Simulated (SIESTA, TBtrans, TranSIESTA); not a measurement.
# 3 Ti atoms in a Pd chain (relaxed at zero bias, lead layers held): electron transport, part 2 of 4

Which level of theory is enough for the transmission of 3 Ti atoms in a Pd chain (relaxed at zero bias, lead layers held)? The current runs along the third cell vector; the first and last atoms are layers of the leads.

SIESTA 5.4.2, TranSIESTA 5.4.2 and TBtrans 5.4.2; PBE, numerical atomic orbitals (DZP), PseudoDojo norm-conserving files converted to PSML; other levels are named step by step (the session's first sound run).

So far. Step 2 (Relaxation with the leads held): The path lists 7 of the run's 8 geometries; the energy of the last one is missing from the table. From the first geometry to the last the energy changes by -0.129 eV. Step 3 (One principal layer of the lead): SIESTA lists orbital radii in bohr. The longest on the lead's atoms, 7.50 bohr, is 3.97 Å, so two such orbitals overlap up to 7.94 Å; the nearest atoms of layers two apart are 10.00 Å apart.

In doubt: a PseudoDojo file used here is known to give poor structures and forces, which bears on pressures, cells, forces and phonons.

### 4. The junction at zero bias, case PBE, DZP

This step: PBE, numerical atomic orbitals (DZP), PseudoDojo norm-conserving files converted to PSML; open system by non-equilibrium Green functions (TranSIESTA 5.4.2).

System of this step: 3 Ti atoms in a Pd chain as built, then relaxed. The cell holds 13 atoms: 10 Pd and 3 Ti. Cell: a = 9.000 Å, b = 9.000 Å, c = 31.781 Å, α = 90.0°, β = 90.0°, γ = 90.0°. Regions: left electrode layer, 3 atoms (3 Pd); scattering region, 7 atoms (4 Pd and 3 Ti); right electrode layer, 3 atoms (3 Pd). Vacuum lies along a and b. The structure's axis is c.

The scattering region is made self-consistent with the leads attached; the density comes from a contour in the complex plane, and the charge is free to flow in or out.

Contents of DEV.fdf:

```
SystemLabel DEV
NumberOfAtoms 13
NumberOfSpecies 2
%block ChemicalSpeciesLabel
  1 46 Pd
  2 22 Ti
%endblock ChemicalSpeciesLabel
LatticeConstant 1.0 Ang
%block LatticeVectors
  9.000000 0.000000 0.000000
  0.000000 9.000000 0.000000
  0.000000 0.000000 31.781200
%endblock LatticeVectors
AtomicCoordinatesFormat Ang
%block AtomicCoordinatesAndAtomicSpecies
  4.500000 4.500000 1.250000 1
  4.500000 4.500000 3.750000 1
  4.500000 4.500000 6.250000 1
  4.500000 4.500000 8.794069 1
  4.500000 4.500000 11.369041 1
  4.500000 4.500000 13.607926 2
  4.500000 4.500000 15.890590 2
  4.500000 4.500000 18.173273 2
  4.500000 4.500000 20.412152 1
  4.500000 4.500000 22.987138 1
  4.500000 4.500000 25.531200 1
  4.500000 4.500000 28.031200 1
  4.500000 4.500000 30.531200 1
%endblock AtomicCoordinatesAndAtomicSpecies
XC.Functional GGA
XC.Authors PBE
PAO.BasisSize DZP
PAO.EnergyShift 0.01 Ry
PAO.SplitNorm 0.15
Mesh.Cutoff 300 Ry
ElectronicTemperature 300 K
Spin non-polarized
MaxSCFIterations 200
SCF.MustConverge true
SCF.DM.Tolerance 0.002
SCF.H.Tolerance 0.03 eV
TS.SCF.DM.Tolerance 0.0001
TS.SCF.H.Tolerance 2.205e-04 Ry
SCF.Mixer.Method Pulay
SCF.Mixer.Weight 0.1
SCF.Mixer.History 10
WriteMullikenPop 1
%block kgrid.MonkhorstPack
  1 0 0 0.0
  0 1 0 0.0
  0 0 5 0.0
%endblock kgrid.MonkhorstPack
%block TS.Elecs
  Left
  Right
%endblock TS.Elecs
%block TS.Elec.Left
  HS ELEC.TSHS
  DM-init bulk
  chemical-potential Left
  semi-inf-direction -A3
  electrode-position 1
  bulk true
  Eta 0.0001 eV
  Out-of-core true
  tbt.Out-of-core false
%endblock TS.Elec.Left
%block TS.Elec.Right
  HS ELEC.TSHS
  DM-init bulk
  chemical-potential Right
  semi-inf-direction +A3
  electrode-position end -1
  bulk true
  Eta 0.0001 eV
  Out-of-core true
  tbt.Out-of-core false
%endblock TS.Elec.Right
%block TS.ChemPots
  Left
  Right
%endblock TS.ChemPots
%block TS.ChemPot.Left
  mu V/2
  contour.eq
    begin
      C-Left
      T-Left
    end
%endblock TS.ChemPot.Left
%block TS.Contour.C-Left
  part circle
  from -110.0 eV + V/2 to -10 kT + V/2
  points 40
  method g-legendre
%endblock TS.Contour.C-Left
%block TS.Contour.T-Left
  part tail
  from prev to inf
  points 10
  method g-fermi
%endblock TS.Contour.T-Left
%block TS.ChemPot.Right
  mu -V/2
  contour.eq
    begin
      C-Right
      T-Right
    end
%endblock TS.ChemPot.Right
%block TS.Contour.C-Right
  part circle
  from -110.0 eV - V/2 to -10 kT - V/2
  points 40
  method g-legendre
%endblock TS.Contour.C-Right
%block TS.Contour.T-Right
  part tail
  from prev to inf
  points 10
  method g-fermi
%endblock TS.Contour.T-Right
TS.Elecs.Neglect.Principal true
TS.Contours.Eq.Pole 2.5 eV
%block TS.Contours.nEq
  neq
%endblock TS.Contours.nEq
%block TS.Contour.nEq.neq
  part line
  from -|V|/2 - 5 kT to |V|/2 + 5 kT
  delta 0.02 eV
  method mid-rule
%endblock TS.Contour.nEq.neq
SaveElectrostaticPotential true
DM.UseSaveDM true
SolutionMethod transiesta
TS.Voltage 0 eV
TS.SCF.dQ.Converge false
TS.Contours.nEq.Eta 0.005 eV
```

Launch:

```console
$ OMP_NUM_THREADS=1 mpirun -n 4 siesta DEV.fdf > dzp.scf0.out
```

What it wrote:

```text
[set-up: chosen lines alone; mixer, timer, moment and ruler lines and repeats of a warning are left out throughout]
                           *  WELCOME TO SIESTA  *
reinit: Reading from file DEV.fdf
reinit: System Label: DEV
Semicore shell(s) with  8 electrons included in the valence for Pd
Semicore shell(s) with  8 electrons included in the valence for Ti
# WARNING: This information might be incomplete!
siesta: System type = chain
initatomlists: Number of atoms, orbitals, and projectors:     13   247   234
redata: Spin configuration                          = none
redata: Mesh Cutoff                                 =   300.0000 Ry
redata: Max. number of SCF Iter                     =      200
Total number of electrons:   216.000000
siesta: k-grid: Number of k-points = 3
ts: Voltage                                         =    0.0000 Volts
ts: Electronic temperature                          =  300.000000 K
ts: Solution method                                 =    BTD
ts:           >> Electrodes <<
ts: >> Left
ts:   Semi-infinite direction for electrode         = negative wrt. E3
ts:   Chemical shift                                =    0.000000 eV
ts:   Electronic temperature                        =  300.000000 K
ts:   Bulk H, S in electrode region                 =    T
ts: >> Right
ts:   Semi-infinite direction for electrode         = positive wrt. E3
ts:   Chemical shift                                =    0.000000 eV
ts:   Electronic temperature                        =  300.000000 K
ts:   Bulk H, S in electrode region                 =    T
ts:            >> Residual contour <<
ts:    Number of poles                              =   16
ts:          >> Equilibrium contour <<
 Left principal cell is perfect!
 Right principal cell is perfect!
Attempting to read DM, EDM from TSDE file... Failed...
Attempting to read DM from file... Failed...
transiesta: Initialization run using siesta
InitMesh: MESH = 96 x 96 x 360 = 3317760
InitMesh: Mesh cutoff (required, used) =   300.000   314.456 Ry
[...]
iscf     Eharris(eV)        E_KS(eV)     FreeEng(eV)     dDmax    Ef(eV) dHmax(eV)
   scf:    1   -40574.133483   -41304.508339   -41304.539927  1.658965 -4.519865118.692881
   scf:    2    -6043.838008   -30941.995530   -30942.002758  2.205127 -6.439153621.873974
   scf:    3   -42286.238213   -41170.448713   -41170.462059  1.960635 -4.579089119.226531
   scf:    4   -41603.943712   -41653.482487   -41653.579550  2.278936 -5.026883 10.659342
   scf:    5   -41658.016096   -41655.956611   -41656.058171  0.078520 -4.989384  9.390665
   scf:    6   -41659.415226   -41659.461161   -41659.558938  0.154543 -4.880331  3.145628
   scf:    7   -41659.644349   -41659.696851   -41659.797063  0.033471 -4.861973  2.381663
   scf:    8   -41658.438039   -41659.468746   -41659.570486  0.063545 -4.830204  3.493514
   scf:    9   -41659.736804   -41659.890956   -41659.993438  0.046912 -4.821364  3.702351
   scf:   10   -41657.410741   -41659.517618   -41659.650839  0.126490 -4.825327  5.816853
   scf:   11   -41650.886350   -41655.999810   -41656.156565  0.168572 -4.839057 13.365214
   scf:   12   -41612.630835   -41637.960292   -41638.101001  0.245449 -4.862387 27.815941
   scf:   13   -41658.820445   -41660.151405   -41660.298965  0.396427 -4.825300  1.943598
   scf:   14   -41660.135857   -41660.181421   -41660.333571  0.034204 -4.827446  1.021185
   scf:   15   -41660.201094   -41660.243236   -41660.390917  0.026579 -4.825594  1.002890
   scf:   16   -41660.267467   -41660.266866   -41660.414793  0.007726 -4.826327  0.174168
   scf:   17   -41659.556334   -41660.031940   -41660.184359  0.037986 -4.825763  2.833444
   scf:   18   -41659.871726   -41660.211798   -41660.356719  0.058009 -4.821891  1.479867
   scf:   19   -41660.294529   -41660.264731   -41660.408237  0.006338 -4.818087  0.609009
   scf:   20   -41660.274485   -41660.273015   -41660.417810  0.006899 -4.817690  0.140246
   scf:   21   -41660.274366   -41660.273838   -41660.418237  0.001291 -4.816847  0.056406
   scf:   22   -41660.273741   -41660.273812   -41660.418242  0.000662 -4.817001  0.068254
   scf:   23   -41660.273718   -41660.273796   -41660.418358  0.000557 -4.816747  0.021215
SCF Convergence by DM+H criterion
max |DM_out - DM_in|         :     0.0005568854
max |H_out - H_in|      (eV) :     0.0212149252
SCF cycle converged after 23 iterations
[...]
*  WELCOME TO TRANSIESTA  *
[...]
transiesta: Initializing bulk DM in electrodes.
[...]
transiesta: Charge distribution, target =    216.00000
Total charge                  [Q]  :    215.90729
Device                        [D]  :    107.49348
Left                          [E1] :    53.48577
Left                 / device [C1] :     0.46402
Right                         [E2] :    53.48577
Right                / device [C2] :     0.46403
Other                         [O]  :      0.51423
Excess charge                [dQ]  : -9.27103E-02
ts-q:         D        E1        C1        E2        C2         dQ
[... further lines left out ...]
ts-q:   107.351    53.486     0.485    53.486     0.483 -0.195E+00
ts-scf:    8   -49321.820632   -49321.289458   -49321.289458  0.016563 -4.816747  1.158547
ts-q:   107.673    53.486     0.484    53.486     0.484  0.127E+00
ts-scf:    9   -49323.198114   -49322.468933   -49322.468933  0.062949 -4.816747  2.810390
ts-q:   107.750    53.486     0.483    53.486     0.483  0.202E+00
ts-scf:   10   -49322.605470   -49322.566132   -49322.566132  0.018316 -4.816747  3.630060
ts-q:   107.372    53.486     0.481    53.486     0.481 -0.181E+00
ts-scf:   11   -49319.080256   -49321.194181   -49321.194181  0.068780 -4.816747  0.669473
ts-q:   107.524    53.486     0.480    53.486     0.480 -0.291E-01
ts-scf:   12   -49322.307797   -49321.777442   -49321.777442  0.027765 -4.816747  1.088559
ts-q:   107.596    53.486     0.480    53.486     0.480  0.415E-01
ts-scf:   13   -49322.017306   -49321.906945   -49321.906945  0.014290 -4.816747  1.943201
ts-q:   107.337    53.486     0.481    53.486     0.481 -0.215E+00
ts-scf:   14   -49319.564181   -49320.957597   -49320.957597  0.048862 -4.816747  1.138441
ts-q:   107.386    53.486     0.480    53.486     0.480 -0.168E+00
ts-scf:   15   -49321.318826   -49321.129557   -49321.129557  0.009720 -4.816747  0.519634
ts-q:   107.424    53.486     0.480    53.486     0.480 -0.130E+00
ts-scf:   16   -49321.484227   -49321.300333   -49321.300333  0.006996 -4.816747  0.069936
ts-q:   107.434    53.486     0.480    53.486     0.480 -0.120E+00
ts-scf:   17   -49321.407270   -49321.351758   -49321.351758  0.001711 -4.816747  0.041957
ts-q:   107.430    53.486     0.480    53.486     0.480 -0.124E+00
ts-scf:   18   -49321.339338   -49321.346427   -49321.346427  0.000737 -4.816747  0.001619
ts-q:   107.430    53.486     0.480    53.486     0.480 -0.124E+00
ts-scf:   19   -49321.348732   -49321.347574   -49321.347574  0.000056 -4.816747  0.001619
SCF Convergence by DM+H criterion
max |DM_out - DM_in|         :     0.0000563366
max |H_out - H_in|      (eV) :     0.0016193248
     Q(TS) - Q(dev)          :    -0.1240240247
SCF cycle converged after 19 iterations
[...]
siesta: E_KS(eV) =           -41660.3631
[...]
Max    2.959433    constrained
[...]
Max    2.959433    constrained
[...]
transiesta: Charge distribution, target =    216.00000
Total charge                  [Q]  :    215.87598
Device                        [D]  :    107.43009
Left                          [E1] :    53.48577
Left                 / device [C1] :     0.48006
Right                         [E2] :    53.48577
Right                / device [C2] :     0.48006
Other                         [O]  :      0.51423
Excess charge                [dQ]  : -1.24024E-01
[...]
siesta: Final energy (eV):
siesta:  Band Struct. =   -6744.392370
siesta:       Kinetic =   14421.403149
siesta:       Hartree =   31767.275510
siesta:         Edftu =       0.000000
siesta:       Eso     =       0.000000
siesta:    Ext. field =       0.000000
siesta:         Exch. =   -6097.839654
siesta:         Corr. =    -360.249630
siesta:     Bulk bias =       0.000000
siesta:   Exch.-corr. =   -6458.089284
siesta:  Ion-electron =  -79161.642932
siesta:       Ion-ion =   -2229.309530
siesta:       Ekinion =       0.000000
siesta: D3 dispersion =       0.000000
siesta:         Total =  -41660.363088
ts:         E-dN  =       0.000000
ts:     Band Stru =   -3396.046459
ts:       Kinetic =    6948.460400
ts:      Ion-elec =  -79349.684669
ts:         Total =  -49321.347574
siesta:         Fermi =      -4.816747
siesta: Atomic forces (eV/Ang):
siesta:      1    0.000000    0.000000    0.005773
siesta:      2   -0.000000   -0.000000   -0.124162
siesta:      3   -0.000000   -0.000000   -2.858502
siesta:      4    0.000000   -0.000000    2.959433
siesta:      5   -0.000000    0.000000   -0.003636
siesta:      6    0.000000    0.000000    0.018852
siesta:      7    0.000000   -0.000000    0.000042
siesta:      8   -0.000000    0.000000   -0.018783
siesta:      9    0.000000   -0.000000    0.003738
siesta:     10    0.000000    0.000000   -2.959076
siesta:     11    0.000000    0.000000    2.858031
siesta:     12   -0.000000    0.000000    0.124100
siesta:     13   -0.000000    0.000000   -0.005816
siesta: ----------------------------------------
siesta:    Tot    0.000000    0.000000   -0.000006
[...]
WARNING: BASIS_ENTHALPY and BASIS_HARRIS_ENTHALPY files are deprecated. They will be removed in future releases.
[...]
Mulliken Atomic Populations:
Atom #   charge [q] valence [e]  Species
     1    -0.000000   18.000000  Pd
     2     0.006186   17.993814  Pd
     3     0.010902   17.989098  Pd
     4    -0.053469   18.053469  Pd
     5    -0.078820   18.078820  Pd
     6     0.167661   11.832339  Ti
     7     0.019061   11.980939  Ti
     8     0.167660   11.832340  Ti
     9    -0.078813   18.078813  Pd
    10    -0.053429   18.053429  Pd
    11     0.010901   17.989099  Pd
    12     0.006185   17.993815  Pd
    13    -0.000000   18.000000  Pd
--------------------
 Total     0.124024
[...]
dhscf: Vacuum level (max, mean) =   -0.012103   -0.472387 eV
[...]
Job completed
Job completed
```

Run time: 38 s. Hardware: 4 MPI ranks of Arm Neoverse V2, shared host; peak memory 1.2 GiB.

Numbers from this step:

* orbitals: 247
* excess charge of the open region: -0.124 e

The open region is not held to a fixed charge; it ends 0.12 electron under neutrality, which is much: levels can be shifted.

### 5. Transmission at zero bias, case PBE, DZP

This step: PBE, numerical atomic orbitals (DZP), PseudoDojo norm-conserving files converted to PSML; open system by non-equilibrium Green functions (TBtrans 5.4.2).

With the Hamiltonian fixed, the transmission follows on an energy grid along the real axis; no further self-consistency is needed.

Contents of TBT.fdf:

```
TS.Voltage 0 eV
%block TBT.k
  1 0 0 0.0
  0 1 0 0.0
  0 0 1 0.0
%endblock TBT.k
%block TBT.Contour.line
  from -2.0125 eV to 2.0125 eV
  delta 0.025 eV
  method mid-rule
%endblock TBT.Contour.line
TBT.T.Bulk true
TBT.DOS.Gf true
TBT.T.Eig 3
TBT.Elecs.Eta 0.0001 eV
TBT.DOS.A true
TBT.Current.Orb true
%include DEV.fdf
```

Launch:

```console
$ OMP_NUM_THREADS=1 mpirun -n 4 tbtrans TBT.fdf > dzp.tbt0.out
```

What it wrote:

```text
[set-up: chosen lines alone; mixer, timer, moment and ruler lines and repeats of a warning are left out throughout]
                           *  WELCOME TO TBtrans  *
reinit: Reading from file TBT.fdf
reinit: System Label: DEV
tbt: Number of transport k-points = 1
tbt: Electronic temperature (reference)             =  300.0000 K
tbt: No applied bias
tbt:           >> Electrodes <<
tbt: >> Left
tbt:   Chemical shift                               =    0.000000 eV
tbt:   Electronic temperature                       =  300.000000 K
tbt:   Electrode self-energy imaginary Eta          =  0.1000E-03 eV
tbt: >> Right
tbt:   Chemical shift                               =    0.000000 eV
tbt:   Electronic temperature                       =  300.000000 K
tbt:   Electrode self-energy imaginary Eta          =  0.1000E-03 eV
ts:              >> TBtrans contour <<
 Left principal cell is perfect!
 Right principal cell is perfect!
Region (7): [A]-device
  [ 4 -- 10 ]
  [ 1 -- 3 ]
  [ 4 -- 6 ]
  [ 11 -- 13 ]
  [ 8 -- 10 ]
Region (3): [TRI] device region
tbt: [memory] sum of electrode and sparse: 1.049 MB
tbt: Estimated file size of DEV.TBT.nc: 7.020 MB
[...]
Currents (ensure entire Fermi function window):
Left -> Right, V [V] / I [A]:  0.00000     V /  0.00000     A
Left -> Right, V [V] / P [W]:  0.00000     V /  0.00000     W
```

Run time: 1.6 s. Hardware: 4 MPI ranks; peak memory 0.18 GiB.

This step gave:

```
transmission at the Fermi level : 1.272
open channels of the lead       : 3.997
conductance                     : 1.267 G₀
thermopower                     : 12.06 μV/K
```

One spin. Transmission against energy, zero at the Fermi level:

```csv
energy (eV),transmission
-2.000,0.201
-1.900,0.561
-1.850,1.00
-1.800,0.420
-1.700,0.0248
-1.600,0.00759
-1.500,0.0168
-1.400,0.0328
-1.300,0.0569
-1.200,0.0982
-1.100,1.11
-1.000,0.931
-0.900,2.01
-0.850,2.23
-0.800,1.94
-0.700,1.33
-0.600,1.14
-0.500,1.54
-0.400,1.73
-0.325,1.84
-0.300,1.83
-0.200,1.67
-0.100,1.46
0.000,1.27
0.100,1.02
0.200,0.999
0.300,0.966
0.400,0.950
0.500,0.960
0.600,0.989
0.700,0.989
0.800,0.740
0.900,0.128
1.000,0.0283
1.100,0.206
1.200,0.376
1.300,0.514
1.400,0.626
1.500,0.717
1.600,0.789
1.700,0.841
1.800,0.874
1.900,0.887
2.000,0.873
```

Mulliken DOS an atom, one spin over height of the atomic layer and energy from the Fermi level.

Ten even steps from '0' (0.0 states/eV) to '9' (15.2 states/eV), each cell a mean:
```
0000000
0000000
0000000
0000000
0000000
0000000
0000000
0000000
0000000
0000000
0097900
0000000
1000001
2000002
1000001
0001000
0000000
0000000
0000000
0000000
0000000
0000000
```
Columns: height of the atomic layer (Å) from 8.79 to 23.0 (not evenly spaced); rows upwards: energy from the Fermi level (eV) from -2 to 2.

One spin. Open channels of the lead against energy, zero at the Fermi level:

energy (eV), open channels of the lead and a bar from the least value:
```
   -2.000       3.00 ############
   -1.900       3.00 ############
   -1.800       3.00 ############
   -1.700       3.00 ############
   -1.600       3.00 ############
   -1.500       3.00 ############
   -1.400       3.00 ############
   -1.300       3.00 ############
   -1.200       3.00 ############
   -1.100       3.00 ############
   -1.000       3.00 ############
   -0.900       4.99 ########################
   -0.800       4.99 ########################
   -0.700       4.99 ########################
   -0.600       4.99 ########################
   -0.500       5.99 ##############################
   -0.400       5.96 ##############################
   -0.300       4.00 ##################
   -0.200       4.00 ##################
   -0.100       4.00 ##################
    0.000       4.00 ##################
    0.100       3.99 ##################
    0.200       1.00 
    0.300       1.00 
    0.400       1.00 
    0.500       1.00 
    0.600       1.00 
    0.700       1.00 
    0.800       1.00 
    0.900       1.00 
    1.000       1.00 
    1.100       1.00 
    1.200       1.00 
    1.300       1.00 
    1.400       1.00 
    1.500       1.00 
    1.600       1.00 
    1.700       1.00 
    1.800       1.00 
    1.900       1.00 
    2.000       1.00
```

Table of eigenchannel transmission by energy, zero at the Fermi level:

```csv
energy (eV),channel 1,channel 2,channel 3
-2.000,0.199,7.8e-4,7.8e-4
-1.900,0.559,0.00110,0.00110
-1.800,0.417,0.00159,0.00159
-1.700,0.0200,0.00240,0.00240
-1.600,0.00379,0.00379,1.6e-7
-1.500,0.00633,0.00633,0.00418
-1.400,0.0113,0.0113,0.0103
-1.300,0.0217,0.0217,0.0135
-1.200,0.0465,0.0465,0.00516
-1.100,0.882,0.115,0.115
-1.000,0.338,0.338,0.254
-0.900,0.892,0.892,0.227
-0.800,0.842,0.842,0.256
-0.700,0.499,0.499,0.335
-0.600,0.468,0.335,0.335
-0.500,0.925,0.256,0.256
-0.400,0.995,0.315,0.212
-0.300,0.931,0.535,0.183
-0.200,0.677,0.676,0.158
-0.100,0.763,0.433,0.133
0.000,0.826,0.249,0.0991
0.100,0.861,0.0836,0.0383
0.200,0.999,2.7e-8,2.7e-8
0.300,0.966,5.4e-6,5.4e-6
0.400,0.950,9.4e-10,9.4e-10
0.500,0.960,9.7e-11,9.7e-11
0.600,0.989,2.5e-11,2.1e-11
0.700,0.989,1.8e-11,6.9e-12
0.800,0.740,2.0e-11,2.8e-12
0.900,0.128,6.7e-11,1.3e-12
1.000,0.0283,9.8e-11,7.5e-13
1.100,0.206,4.3e-12,4.6e-13
1.200,0.376,9.5e-13,3.2e-13
1.300,0.514,3.3e-13,2.4e-13
1.400,0.626,2.0e-13,2.0e-13
1.500,0.717,1.8e-13,1.8e-13
1.600,0.789,1.8e-13,1.8e-13
1.700,0.841,2.1e-13,2.1e-13
1.800,0.874,2.8e-13,2.8e-13
1.900,0.887,4.5e-13,4.5e-13
2.000,0.873,1.0e-12,1.0e-12
```

The conductance is 1.27 G0. The largest eigenchannels at the Fermi level pass 0.83, 0.25 and 0.099; of T(E_F) = 1.27, 0.099 runs in channels that were not listed. By hand: With G0 = 2e²/h = 77.48 µS, G = 1.27 × 77.48 µS = 98.1 µS, a resistance of 10.2 kΩ. Mott's formula S = −(π²k²T/3e) d ln T/dE has the factor 7.33 µV/K × eV at 300 K; T(−0.05 eV) = 1.368 and T(+0.05 eV) = 1.166 give a slope of -1.60 per eV and S ≈ 11.7 µV/K, against 12.1 from the full integral.

[end of part 2 of 4]

[Logs are printed without paths, hosts, clocks, repeated set-up lines and the standing remarks that a program may print on its own settings, such as how far it seeks lower states.]

[Hosts, paths, dates, database ids (printed as entryN), source tags and the programs' standing remarks are cut or masked in the printed files.]

[The hand estimate by Mott's formula is printed only where it lies within 25 % of the full integral.]
